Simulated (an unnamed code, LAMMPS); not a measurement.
# Water on h-BN at 330 K (139 atoms): cheaper and dearer calculations compared, part 2 of 3

Aim: see how far forces, energy, pressure and gap of water on h-BN at 330 K (139 atoms) move when the settings change, and what each change costs. A setting counts as converged where the r.m.s. difference of forces stays under 1 % of the r.m.s. force.

unnamed code; Kohn-Sham DFT, PBE+D3(BJ), PAW (set soft_2), plane waves.

The cell: 32 B, 32 N, 25 O and 50 H. The network of contacts between molecules at the start is that of the classical potential that made the cell. The Brillouin zone is sampled at Γ only, in a cell whose shortest periodic width is 9 Å.

So far. Step 4 (Functional PBEsol+D3(BJ)): Forces differ from the reference by 81 meV/Å r.m.s., 19 % of their size; the pressure by -1.1 GPa and the gap by +0.018 eV. Step 5 (Norm-conserving potentials (1240 eV)): Forces differ from the reference by 17 meV/Å r.m.s., 4.1 % of their size; the pressure by -0.036 GPa and the gap by -0.0059 eV. It took 35 s and 12 cycles; the reference's time can't be set against it, since the two runs asked for unlike analyses.

### 6. Cutoff 600 eV

The basis is enlarged, to see how much basis error the reference still holds. It goes from 420 to 600 eV.

This step: Kohn-Sham DFT, PBE+D3(BJ), PAW (set soft_2), plane waves (unnamed code).

Contents of input.yaml:

```yaml
crystal:
  lattice:
    - [10.0, 0.0, 0.0]
    - [0.0, 8.66025, 0.0]
    - [0.0, 0.0, 15.41159]
  atoms:
    [... the 139 atom lines of step 3 ...]
kpoints:
  mp_grid: { grid: [1, 1, 1] }
hamiltonian:
  xc: pbe
  dispersion: d3bj
scf:
  occupations: { method: gaussian, width: 0.05 }
output:
  forces: true
  stress: true
  populations: intrinsic
  dos:
    method: { smearing: { sigma: 0.15 } }
    de: 0.1
    projected:
      site_lists:
        B: [B]
        H: [H]
        "N": ["N"]
        O: [O]
        solid: [0, 1, 2, 3, 4, 5, 6, 7, 8, 9, 10, 11, 12, 13, 14, 15, 16, 17, 18, 19, 20, 21, 22, 23, 24, 25, 26, 27, 28, 29, 30, 31, 32, 33, 34, 35, 36, 37, 38, 39, 40, 41, 42, 43, 44, 45, 46, 47, 48, 49, 50, 51, 52, 53, 54, 55, 56, 57, 58, 59, 60, 61, 62, 63]
        liquid: [64, 65, 66, 67, 68, 69, 70, 71, 72, 73, 74, 75, 76, 77, 78, 79, 80, 81, 82, 83, 84, 85, 86, 87, 88, 89, 90, 91, 92, 93, 94, 95, 96, 97, 98, 99, 100, 101, 102, 103, 104, 105, 106, 107, 108, 109, 110, 111, 112, 113, 114, 115, 116, 117, 118, 119, 120, 121, 122, 123, 124, 125, 126, 127, 128, 129, 130, 131, 132, 133, 134, 135, 136, 137, 138]
  eigenvalues: true
basis:
  ecutwfc: "600 eV"
```

On the command line:

```console
$ dft run input.yaml --threads 8 --pin off --max-ram 15872MiB --backend cpu --events-out ev --progress --plain --runs-dir out
```

Numbers of over 12 decimals in the logs are rounded to 6 here.

Output:

```text
[...]
Crystal: 139 atoms, lattice volume = 1334.682 Å³
Basis set: ecut = 600 eV, 44601 PW (Γ), exchange–correlation on 160×144×250 points (8 copies of the dense FFT grid, shifted against one another)
Bands: 367, of which v1, the nominal top of the filled ones, is band 228 counted from 1 (227 counted from 0)
Symmetry: 1 space group operations
[...]
k-points: 1
[...]
SCF iter   1: F=—  HF=-32355.730602 eV  |F-HF|=—  |Δ(HF+E_count)|=         —  Δρ=2.95e-3  dr2=1.29e-1  ethr=1.77e-3  ⟨swp⟩=6.0  Hψ=1651  notcnv=0  defer=100
[...]
SCF iter   8: F=—  HF=-32355.693251 eV  |F-HF|=—  |Δ(HF+E_count)|=   5.43e-7  Δρ=5.38e-6  dr2=3.07e-7  ethr=2.98e-10  ⟨swp⟩=3.0  Hψ=470  notcnv=0  defer=130
SCF iter   9: F=-32355.693251 eV  HF=-32355.693251 eV  |F-HF|=1.18e-8  |Δ(HF+E_count)|=   1.85e-8  Δρ=1.29e-6  dr2=1.79e-8  ethr=2.19e-11  ⟨swp⟩=22.0  Hψ=2768  notcnv=0
SCF 1 converged in 9 iterations: F = -32355.693251 eV  dr2 = 1.79e-8
[...]
SCF converged after 9 iterations
Free energy (F): -32355.693251 eV
[...]
Internal energy: -32355.693251 eV  (E = F + TS)
E sigma→0 (E₀):  -32355.693251 eV
Fermi energy:    2.933501 eV
[...]
Σ components = -32355.693251   (vs F -32355.693251, Δ=0.00e0)
--- Forces (eV/Å), atoms counted from 1 ---
  atom   1  B     -0.04267862     0.24894350     0.16595462
  atom   2  N     -0.10187547    -0.13651008    -0.06842461
  atom   3  B      0.08115584     0.16317744     0.05918863
  atom   4  N      0.00745535    -0.13180430    -0.07881372
[...]
atom 139  H     -0.30703852    -0.15747222     0.15047119
  max |Σ_I F_I| component: 2.03e-4 eV/Å
--- Stress (GPa, compression-positive) ---
       -0.431930       0.099735      -0.120722
        0.099735      -0.140898       0.163866
       -0.120723       0.163866      -1.216706
  P = ⅓ Tr σ = -0.5965 GPa (-5.965 kbar)
--- Band table (eV) ---
[...]
--- intrinsic populations: 139 sites ---
  site symbol       q [e]
     0      B      2.6373
     1      N      5.3859
     2      B      2.6225
[...]
138      H      0.6238
  spilling = 0.000000 (of n_electrons = 456.000000)
```

Run time: 11 s. Hardware: 8 threads of Intel Xeon Platinum 8488C (Sapphire Rapids), shared host; peak memory 2.7 GiB.

Forces differ from the reference by 6.2 meV/Å r.m.s., 1.5 % of their size, over a tolerance of 1 %; the energy by -3.9 meV/atom and the pressure by -0.023 GPa. This is the tighter run, so the reference isn't converged in this setting (nor is this run shown to be).

### 7. Charge -1 (smearing 0.025 eV, spin polarised)

One electron is added with the atoms held, which probes the frontier levels; spin is allowed. Besides, the occupations change to fermi-dirac smearing of 0.025 eV.

Changes to input.yaml since step 6:

```diff
@@ -7,2 +7,3 @@
     [... the 139 atom lines of step 3 ...]
+total_charge: -1
 kpoints:
@@ -13,3 +14,4 @@
 scf:
-  occupations: { method: gaussian, width: 0.05 }
+  occupations: { method: fermi_dirac, width: 0.025 }
+  lower_state_search: "off"
 output:
@@ -17,3 +19,3 @@
   stress: true
-  populations: intrinsic
+  populations: true
   dos:
@@ -30,3 +32,6 @@
   eigenvalues: true
-basis:
-  ecutwfc: "600 eV"
+  write_density: true
+  write_potential: true
+  volumetric_format: npy
+magnetization:
+  spin_polarized: true
```

Output:

```text
[...]
Crystal: 139 atoms, lattice volume = 1334.682 Å³
Basis set: ecut = 420 eV, 26135 PW (Γ), exchange–correlation on 144×120×216 points (8 copies of the dense FFT grid, shifted against one another)
Bands: 368, of which v1, the nominal top of the filled ones, is band 229 counted from 1 (228 counted from 0)
Symmetry: 1 space group operations
[...]
k-points: 1
[...]
SCF iter   1: F=—  HF=-32415.492023 eV  |F-HF|=—  |Δ(HF+E_count)|=         —  Δρ=6.12e-2 (↑6.12e-2 ↓6.12e-2)  dr2=1.95e2  dr2_m=0.00e0  M=0.000 μB ∫|m|=0.000 μB  β_m=0.30  ethr=3.10e-3  ⟨swp⟩=6.0  Hψ=1641  notcnv=0  defer=30
[...]
spin=Collinear: Resta preconditioning applied to the charge; magnetization (m = ρ↑ − ρ↓) channel mixes plain (no charge-response kernel on spin).
SCF iter   2: F=—  HF=-32368.995579 eV  |F-HF|=—  |Δ(HF+E_count)|=    4.65e1  Δρ=3.35e-2 (↑3.35e-2 ↓3.35e-2)  dr2=5.73e1  dr2_m=0.00e0  M=0.000 μB ∫|m|=0.000 μB  β_m=0.45  ethr=3.10e-3  ⟨swp⟩=3.0  Hψ=663  notcnv=0  defer=124
SCF iter   3: F=—  HF=-32351.643175 eV  |F-HF|=—  |Δ(HF+E_count)|=    1.74e1  Δρ=1.19e-2 (↑1.19e-2 ↓1.19e-2)  dr2=5.49e0  dr2_m=0.00e0  M=0.000 μB ∫|m|=0.000 μB  β_m=0.59  ethr=3.10e-3  ⟨swp⟩=3.0  Hψ=659  notcnv=0  defer=121
[...]
SCF iter  13: F=—  HF=-32350.374558 eV  |F-HF|=—  |Δ(HF+E_count)|=   8.93e-7  Δρ=2.08e-6 (↑2.08e-6 ↓2.08e-6)  dr2=1.84e-7  dr2_m=0.00e0  M=0.000 μB ∫|m|=0.000 μB  β_m=0.73  ethr=2.19e-11  ⟨swp⟩=24.0  Hψ=3827  notcnv=0
SCF iter  14: F=-32350.374558 eV  HF=-32350.374558 eV  |F-HF|=1.04e-8  |Δ(HF+E_count)|=   2.11e-8  Δρ=5.11e-7 (↑5.11e-7 ↓5.11e-7)  dr2=1.06e-8  dr2_m=0.00e0  M=0.000 μB ∫|m|=0.000 μB  ethr=2.19e-11  ⟨swp⟩=10.0  Hψ=2172  notcnv=0
SCF 1 converged in 14 iterations: F = -32350.374558 eV  dr2 = 1.06e-8
[...]
SCF converged after 14 iterations
Magnetization: 0.0000 μB (228.5000 up, 228.5000 down)
Absolute magnetization: 0.0000 μB (∫|ρ↑−ρ↓|)
[...]
Per-site moments (μB) at R_I (Å): [(0.0, 0.595368), (0.0, 0.595386), (0.0, 0.595404), (0.0, 0.595368), (0.0, 0.595368), (0.0, 0.595386), (0.0, 0.595404), (0.0, 0.595368), [...]
Free energy (F): -32350.374558 eV
[...]
Internal energy: -32350.339900 eV  (E = F + TS)
E sigma→0 (E₀):  -32350.357229 eV
Entropy (-TS):   -0.034657 eV (-0.249 meV/atom)
Fermi energy:    4.855466 eV
[...]
Σ components = -32350.374558   (vs F -32350.374558, Δ=0.00e0)
--- Forces (eV/Å), atoms counted from 1 ---
  atom   1  B     -0.04553882     0.23359744     0.10540531
  atom   2  N     -0.08105323    -0.13639802    -0.01166114
  atom   3  B      0.05894527     0.16243015     0.00110548
  atom   4  N      0.01281437    -0.13364190    -0.02579847
[...]
atom 139  H     -0.28698503    -0.19506324     0.10525766
  max |Σ_I F_I| component: 6.37e-5 eV/Å
--- Stress (GPa, compression-positive) ---
       -0.463568       0.080011      -0.101762
        0.080011      -0.116907       0.133980
       -0.101762       0.133980      -1.148497
  P = ⅓ Tr σ = -0.5763 GPa (-5.763 kbar)
--- Band table (eV) ---
[...]
--- Löwdin populations: 139 sites ---
  site symbol       q [e]    m [muB]
     0      B      2.6146     0.0000
     1      N      5.3491     0.0000
     2      B      2.5997     0.0000
[...]
138      H      0.6240     0.0000
  spilling = 0.009410 (of n_electrons = 457.000000)
```

Run time: 13 s. Hardware: 8 threads; peak memory 2.7 GiB.

The program notes that spin was on with no starting moments.

Keys that differ from the reference: magnetization.spin_polarized = true, scf.lower_state_search = "off", scf.occupations.method = "fermi_dirac", scf.occupations.width = 0.025 and total_charge = -1.

Forces differ from the reference by 56 meV/Å r.m.s., 13 % of their size. It took 1.5 times the reference's time (shared host, so rough). The charged cell sits on a uniform background, and 2 levels, counted over both spins, are partly filled, with a moment of 0.00 μB; smearing, self-interaction or a start without moments can each leave the charge so.

Numbers from this run:

* free energy: -32350.3746 eV
* free energy per atom: -232.7365 eV/atom
* SCF cycles: 14
* pressure: -0.5763 GPa
* r.m.s. force component: 0.379 eV/Å
* longest force: 1.534 eV/Å
* Fermi energy: 4.855 eV
* levels partly filled by over 2 per cent: 2
* spilling of the projection: 0.00941

Length of the force by element:

| element | coordination | atoms | mean length of the force (eV/Å) | spread | least | most |
| --- | --- | --- | --- | --- | --- | --- |
| B | all | 32 | 0.187 | 0.0803 | 0.051 | 0.418 |
| H | all | 50 | 0.881 | 0.318 | 0.163 | 1.37 |
| N | all | 32 | 0.173 | 0.066 | 0.0422 | 0.410 |
| O | all | 25 | 0.663 | 0.322 | 0.219 | 1.53 |

Löwdin charges by element (they lack the spilled electrons, 0.031 e an atom on average):

| element | coordination | atoms | mean charge (e) | spread | least | most |
| --- | --- | --- | --- | --- | --- | --- |
| B | all | 32 | 0.403 | 0.0085 | 0.374 | 0.417 |
| H | all | 50 | 0.378 | 0.0074 | 0.357 | 0.395 |
| N | all | 32 | -0.346 | 0.0028 | -0.351 | -0.338 |
| O | all | 25 | -0.696 | 0.0209 | -0.729 | -0.649 |

By region:

| region | atoms | mean length of the force (eV/Å) |
| --- | --- | --- |
| solid | 64 | 0.18 |
| liquid | 75 | 0.809 |

States in the cell by windows of 1 eV, zero at the Fermi level; the larger projections on atomic orbitals stand beside the total:

| from (eV) | to (eV) | total up | total down | solid | liquid | N p | O p | B p |
| --- | --- | --- | --- | --- | --- | --- | --- | --- |
| -14 | -13 | 1.3 | 1.3 | 2.7 | 0.0 | 1.8 | 0.0 | 0.2 |
| -13 | -12 | 9.6 | 9.6 | 16.9 | 2.0 | 11.3 | 1.4 | 2.6 |
| -12 | -11 | 16.2 | 16.2 | 8.2 | 23.8 | 5.2 | 16.6 | 1.9 |
| -11 | -10 | 24.5 | 24.5 | 25.1 | 23.4 | 16.4 | 16.5 | 4.1 |
| -10 | -9 | 7.7 | 7.7 | 15.1 | 0.2 | 9.8 | 0.1 | 3.2 |
| -9 | -8 | 27.7 | 27.7 | 43.3 | 11.6 | 28.2 | 9.1 | 13.0 |
| -8 | -7 | 20.0 | 20.0 | 20.7 | 19.0 | 13.5 | 15.7 | 6.9 |
| -7 | -6 | 20.8 | 20.8 | 22.1 | 19.2 | 15.3 | 17.1 | 6.6 |
| -6 | -5 | 26.8 | 26.8 | 17.5 | 35.5 | 13.9 | 35.2 | 3.6 |
| -5 | -4 | 16.0 | 16.0 | 18.1 | 13.5 | 16.2 | 13.5 | 1.9 |
| -4 | -3 | 0.4 | 0.4 | 0.9 | 0.0 | 0.8 | 0.0 | 0.0 |
| -3 | -1 | 0.0 | 0.0 | 0.0 | 0.0 | 0.0 | 0.0 | 0.0 |
| -1 | 0 | 0.7 | 0.7 | 0.1 | 1.1 | 0.0 | 0.0 | 0.0 |
| 0 | 1 | 8.6 | 8.6 | 14.4 | 2.0 | 1.3 | 0.2 | 12.9 |
| 1 | 2 | 9.5 | 9.5 | 13.5 | 3.7 | 2.1 | 0.5 | 10.7 |
| 2 | 3 | 7.0 | 7.0 | 2.9 | 7.9 | 0.5 | 1.1 | 1.6 |
| 3 | 4 | 16.0 | 16.0 | 17.1 | 8.0 | 4.7 | 1.2 | 10.3 |
| 4 | 5 | 15.0 | 15.0 | 10.5 | 9.8 | 2.8 | 1.7 | 5.6 |

Between -25 and -14 eV lie 114 more states.

The levels nearest the highest filled one (over half full), pooled over k-points and spins:

| level less the highest filled one (eV) | occupation |
| --- | --- |
| -0.188 | 1 |
| -0.188 | 1 |
| -0.0193 | 1 |
| -0.0193 | 1 |
| 0 | 1 |
| 0 | 1 |
| 4.03 | 0.5 |
| 4.03 | 0.5 |
| 4.59 | 0 |
| 4.59 | 0 |
| 4.61 | 0 |
| 4.61 | 0 |

Planar average of the electrostatic potential energy along the normal, with the Fermi level as zero, after a running mean with a triangular window 4 Å wide at its base:

| height (Å) | potential energy (eV) |
| --- | --- |
| 0.0 | -10.06 |
| 0.4 | -9.06 |
| 0.9 | -6.97 |
| 1.3 | -5.34 |
| 1.7 | -4.87 |
| 2.1 | -5.57 |
| 2.6 | -7.38 |
| 3.0 | -9.42 |
| 3.4 | -10.08 |
| 4.0 | -7.88 |
| 4.4 | -5.39 |
| 4.9 | -3.04 |
| 5.3 | -1.24 |
| 5.7 | -0.57 |
| 6.1 | -0.93 |
| 6.6 | -1.50 |
| 7.0 | -1.78 |
| 7.4 | -1.82 |
| 7.8 | -1.68 |
| 8.3 | -1.42 |
| 8.7 | -1.20 |
| 9.1 | -1.10 |
| 9.6 | -1.04 |
| 10.0 | -1.06 |
| 10.4 | -1.32 |
| 10.8 | -1.73 |
| 11.3 | -2.12 |
| 11.8 | -2.43 |
| 12.3 | -2.23 |
| 12.7 | -1.63 |
| 13.1 | -1.25 |
| 13.6 | -1.92 |
| 14.0 | -3.63 |
| 14.4 | -5.87 |
| 14.8 | -8.26 |
| 15.3 | -9.92 |

Electrostatic potential energy in the cb plane at fractional x = 0.112, with atoms of N and B and O and H within 0.2 Å of it. With pseudopotentials it is smooth inside the atoms' cores, unlike the true potential.

Ten even steps from '0' (-45 eV) to '9' (7 eV), each cell a mean:
```
89999998522689999999998999999999610289999998
99999997200489999999999999999997324799999999
99999998301589999999999999999997148999999999
78999998745799999999999999999998789999999987
25899999623799999999999999999999999999999973
01799998200499999999999999999999999999999850
03799998401599999999999999999999999999999861
47899999856899999999987799999977767999999985
25899999988999999999972259999976312899999973
02899999999999999999960038999997201799999950
03899999999999999999972149999999534899999961
57999999878899999999983389999999999999999986
89999998522689999999981389999999999999999998
99999997200489999999997899999999999999999999
99999998301589999986689999999988678999999999
78999998745799999852269999999733468999999987
25899999623799999852269999999400489999999973
01799998200499999986678999999400489999999850
03799998401599999999867999999742589999999861
47899999856899999999988999888971289999999985
25899999988999999999999999768986689999999973
02899999999999999999999998878999999999999950
03899999999999999999999999999999854699999961
57999999878899999999999999999999610289999986
```
Columns run along c (15.4 Å; values clipped at the 3rd and 97th percentile), rows up along b (8.7 Å). Atoms in or near the plane, at fractional coordinates: N at (0.00, 0.08), B at (0.00, 0.25), N at (0.00, 0.58), B at (0.00, 0.75), N at (0.22, 0.25), B at (0.22, 0.42), N at (0.22, 0.75), B at (0.22, 0.92), O at (0.77, 0.99), H at (0.74, 0.90), O at (0.76, 0.60), O at (0.70, 0.28), H at (0.72, 0.18), O at (0.52, 0.59) and more.

Valence density in the cb plane at fractional x = 0.112, with atoms of N and B and O and H within 0.2 Å of it. It is the smooth field of the valence electrons, not physical close to the nuclei.

Ten steps, logarithmic in the rise over the least value, from '0' (0.0 e/Å³) to '9' (6.5 e/Å³), each cell a mean:
```
43210013455421000000122221100013699853100123
22100013444421000000122110000014677642000122
32110013455421000000111100000013565321000123
44210013566531000000111000000012332100000234
54310124687631000000000000000001111000001245
44310125788741000000011000000011111000001244
54310124788641000000123221100122333210001245
65421013566531000001246643101135666420001246
87421012344310000001368874210246898631001357
87521001222210000001369985210136899631001368
87521011233210000001358975200124787520001368
65420012344321000001247753100012454310001246
43210013455421000001236531000001222100000123
22100013444421000123333310000112221000000122
32110013455421001356653200002345542000000123
44210013566531002478864200013688752000000234
54310124687631002478864200025899752000001245
44310125788741001356664200025899742000001244
54310124788641000123443211123578641000001245
65420013566531000011222222322356631000001246
87421012344310000000112334442234432100001357
87521001222210000000012455432112344321001468
87521011233210000000012444321012578642001368
65420012344320000000012333210013699852101246
```
Columns run along c (15.4 Å), rows up along b (8.7 Å). Atoms in or near the plane, at fractional coordinates: N at (0.00, 0.08), B at (0.00, 0.25), N at (0.00, 0.58), B at (0.00, 0.75), N at (0.22, 0.25), B at (0.22, 0.42), N at (0.22, 0.75), B at (0.22, 0.92), O at (0.77, 0.99), H at (0.74, 0.90), O at (0.76, 0.60), O at (0.70, 0.28), H at (0.72, 0.18), O at (0.52, 0.59) and more.

### 8. Functional RPBE+D3(BJ)

This functional strengthens the gradient correction of exchange, which tends to weaken binding against PBE. Besides, the parameters of the dispersion term change with the functional.

This step: Kohn-Sham DFT, RPBE+D3(BJ), PAW (set soft_2), plane waves (unnamed code).

Changes to input.yaml since step 7:

```diff
@@ -7,3 +7,2 @@
     [... the 139 atom lines of step 3 ...]
-total_charge: -1
 kpoints:
@@ -11,7 +10,6 @@
 hamiltonian:
-  xc: pbe
+  xc: rpbe
   dispersion: d3bj
 scf:
-  occupations: { method: fermi_dirac, width: 0.025 }
-  lower_state_search: "off"
+  occupations: { method: gaussian, width: 0.05 }
 output:
@@ -21,3 +19,3 @@
   dos:
-    method: { smearing: { sigma: 0.15 } }
+    method: { smearing: { sigma: 0.08 } }
     de: 0.1
@@ -32,6 +30 @@
   eigenvalues: true
-  write_density: true
-  write_potential: true
-  volumetric_format: npy
-magnetization:
-  spin_polarized: true
```

Output:

```text
[...]
Crystal: 139 atoms, lattice volume = 1334.682 Å³
Basis set: ecut = 420 eV, 26135 PW (Γ), exchange–correlation on 144×120×216 points (8 copies of the dense FFT grid, shifted against one another)
Bands: 367, of which v1, the nominal top of the filled ones, is band 228 counted from 1 (227 counted from 0)
Symmetry: 1 space group operations
[...]
k-points: 1
[...]
SCF iter   1: F=—  HF=-32509.295846 eV  |F-HF|=—  |Δ(HF+E_count)|=         —  Δρ=4.37e-3  dr2=2.34e-1  ethr=1.77e-3  ⟨swp⟩=6.0  Hψ=1650  notcnv=0  defer=84
[...]
SCF iter   8: F=—  HF=-32509.235807 eV  |F-HF|=—  |Δ(HF+E_count)|=   7.05e-7  Δρ=4.93e-6  dr2=2.65e-7  ethr=2.99e-10  ⟨swp⟩=2.0  Hψ=465  notcnv=0  defer=130
SCF iter   9: F=-32509.235807 eV  HF=-32509.235807 eV  |F-HF|=1.40e-8  |Δ(HF+E_count)|=  7.71e-10  Δρ=1.38e-6  dr2=2.36e-8  ethr=2.19e-11  ⟨swp⟩=19.0  Hψ=2703  notcnv=0
SCF 1 converged in 9 iterations: F = -32509.235807 eV  dr2 = 2.36e-8
[...]
SCF converged after 9 iterations
Free energy (F): -32509.235807 eV
[...]
Internal energy: -32509.235807 eV  (E = F + TS)
E sigma→0 (E₀):  -32509.235807 eV
Fermi energy:    3.152543 eV
[...]
Σ components = -32509.235807   (vs F -32509.235807, Δ=0.00e0)
--- Forces (eV/Å), atoms counted from 1 ---
  atom   1  B     -0.04689929     0.23859253     0.18943090
  atom   2  N     -0.10346814    -0.13449549    -0.05508666
  atom   3  B      0.07716760     0.15669497     0.09347691
  atom   4  N      0.00597162    -0.12890233    -0.06827258
[...]
atom 139  H     -0.39239641    -0.06292502     0.15074181
  max |Σ_I F_I| component: 1.27e-4 eV/Å
--- Stress (GPa, compression-positive) ---
       -0.727567       0.105571      -0.106935
        0.105571      -0.434297       0.179057
       -0.106935       0.179057      -1.367226
  P = ⅓ Tr σ = -0.8430 GPa (-8.430 kbar)
--- Band table (eV) ---
[...]
--- Löwdin populations: 139 sites ---
  site symbol       q [e]
     0      B      2.6034
     1      N      5.3571
     2      B      2.5884
[...]
138      H      0.6157
  spilling = 0.009322 (of n_electrons = 456.000000)
```

Elapsed: 8.8 s, on 8 threads; peak memory 1.8 GiB; 59 s of CPU time.

Forces differ from the reference by 47 meV/Å r.m.s., 11 % of their size; the pressure by -0.27 GPa and the gap by +0.18 eV.

[end of part 2 of 3]

[Logs are printed without paths, hosts, clocks, repeated set-up lines and the standing remarks that a program may print on its own settings, such as how far it seeks lower states.]

[Hosts, paths, dates, database ids (printed as entryN), source tags and the programs' standing remarks are cut or masked in the printed files.]
